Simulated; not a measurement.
## Magnetic starts on NiP in the zinc-blende structure

Several magnetic starts are tried on NiP in the zinc-blende structure.

Method: PBEsol with U = 6.6 eV on Ni d, ortho-atomic projectors; plane waves, U on orthogonalised atomic orbitals unless named otherwise, collinear spin, no spin–orbit coupling.

This is a report of a sequence of runs, with most program output left out.

## (1) The structure

Symmetry: F-43m, No. 216, cubic system. The conventional cell has a = 5.010 Å, b = 5.010 Å, c = 5.010 Å, α = 90.00°, β = 90.00°, γ = 90.00°. Ni has 4 P at 2.17 Å nearest. P has 4 Ni at 2.17 Å nearest. zincblende prototype, lattice guessed from radii. Farther neighbours are not listed.

This cell was built for the study (zincblende prototype, lattice guessed from radii), not taken from an experiment; the compound need not form in this structure.

The cell was relaxed beforehand under PBE with U = 6.9 eV on Ni d, ortho-atomic projectors, from parallel moments.

## (2) Which atoms carry moments

One run in the crystal's own cell, under PBEsol with U = 6.6 eV on Ni d, ortho-atomic projectors, shows which elements keep a moment. Transition or f elements with 0.3 μB or more enter the spin model; moments induced on other atoms do not.

The input, input.yaml:

```yaml
crystal:
  lattice:
    - [0.0, 2.505130753, 2.505130753]
    - [2.505130753, 0.0, 2.505130753]
    - [2.505130753, 2.505130753, 0.0]
  atoms:
    - { symbol: Ni, position: [0.0, 0.0, 0.0], spin: 1.0 }
    - { symbol: P, position: [0.25, 0.25, 0.25] }
magnetization:
  spin_polarized: true
kpoints:
  mp_grid: { grid: [13, 13, 13] }
hamiltonian:
  xc: pbesol
  hubbard:
    sites: [{ species: Ni, l: d, u_eff: 6.6 }]
    projectors: ortho-atomic
scf:
  occupations: { method: fermi_dirac, width: 0.1 }
output:
  eigenvalues: true
```

Run with:

```sh
$ dft run input.yaml --threads 4 --pin off --max-ram 8192MiB --backend cpu --events-out ev --progress --plain --runs-dir out
```

The job ended after 5 s (4 threads of Arm Neoverse V1, shared host; peak memory 0.39 GiB; 16 s of CPU time).

No atom keeps a moment above 0.05 μB.

The run ends non-magnetic; no element reaches 0.3 μB.

## (3) Parallel start

The parallel start is run again with a narrower occupation width, which is kinder to small moments.

Edit input.yaml of step 2 so:

```diff
@@ -18,3 +18,3 @@
 scf:
-  occupations: { method: fermi_dirac, width: 0.1 }
+  occupations: { method: fermi_dirac, width: 0.08 }
 output:
```

Elapsed: 4.5 s, on 4 threads; peak memory 0.4 GiB; 16 s of CPU time.

No atom keeps a moment above 0.05 μB.

The run ends non-magnetic.

## (4) Compensated q=(0,0,1/2) +− start

Some crystals lose a parallel moment but keep an opposed one, so this pattern is tried.

input.yaml, the sections that differ from step 3:

```yaml
crystal:
  lattice:
    - [0.0, 2.505130753, 2.505130753]
    - [2.505130753, 0.0, 2.505130753]
    - [5.010261506, 5.010261506, 0.0]
  atoms:
    - { symbol: Ni, position: [0.0, 0.0, 0.0], spin: 1.0 }
    - { symbol: Ni, position: [0.0, 0.0, 0.5], spin: -1.0 }
    - { symbol: P, position: [0.25, 0.25, 0.125] }
    - { symbol: P, position: [0.25, 0.25, 0.625] }
kpoints:
  mp_grid: { grid: [14, 14, 7] }
output:
  eigenvalues: true
  write_density: true
  write_potential: true
  elf: true
  volumetric_format: npy
# magnetization, hamiltonian, scf: as in step 3
```

Elapsed: 40 s, on 4 threads; peak memory 0.79 GiB; 2.6 min of CPU time.

No atom keeps a moment above 0.05 μB.

The run ends non-magnetic.

## (5) Compensated q=(0,1/2,1/2) +− start

This run holds the same structure in another cell (b 3.543 → 7.086 Å, c 7.086 → 6.136 Å, α 60.0 → 30.0°, β 60.0 → 54.7°).

input.yaml, the sections that differ from step 4:

```yaml
crystal:
  lattice:
    - [0.0, 2.505130753, 2.505130753]
    - [5.010261506, 0.0, 5.010261506]
    - [5.010261506, 2.505130753, 2.505130753]
  atoms:
    - { symbol: Ni, position: [0.0, 0.0, 0.0], spin: 1.0 }
    - { symbol: Ni, position: [0.0, 0.5, 0.0], spin: -1.0 }
    - { symbol: P, position: [0.25, 0.0, 0.25] }
    - { symbol: P, position: [0.25, 0.5, 0.25] }
kpoints:
  mp_grid: { grid: [13, 13, 13] }
output:
  eigenvalues: true
# magnetization, hamiltonian, scf: as in step 4
```

Run time: 49 s. Hardware: 4 threads; peak memory 0.94 GiB.

No atom keeps a moment above 0.05 μB.

The run ends non-magnetic.

## (6) Outcome

```yaml
start_parallel: non-magnetic
start_compensated_q_0_0_1_over_2: non-magnetic
start_compensated_q_0_1_over_2_1_over_2: non-magnetic
```

NiP in the zinc-blende structure keeps no moment at this level from any start that finished. The cell was built from a prototype and relaxed; a distortion that needs a larger cell, or another structure that the compound may prefer, is not captured.

[Logs and program files are shortened in this print: banners, set-up blocks, solver, clock and traceback lines can be left out without a mark of their own.]

[Logs are printed without paths, hosts, clocks, repeated set-up lines and the standing remarks that a program may print on its own settings, such as how far it seeks lower states.]

[Hosts, paths, dates, database ids (printed as entryN), source tags and the programs' standing remarks are cut or masked in the printed files.]

[Where a cell is said to come from a database of computed structures, the database is the Materials Project.]
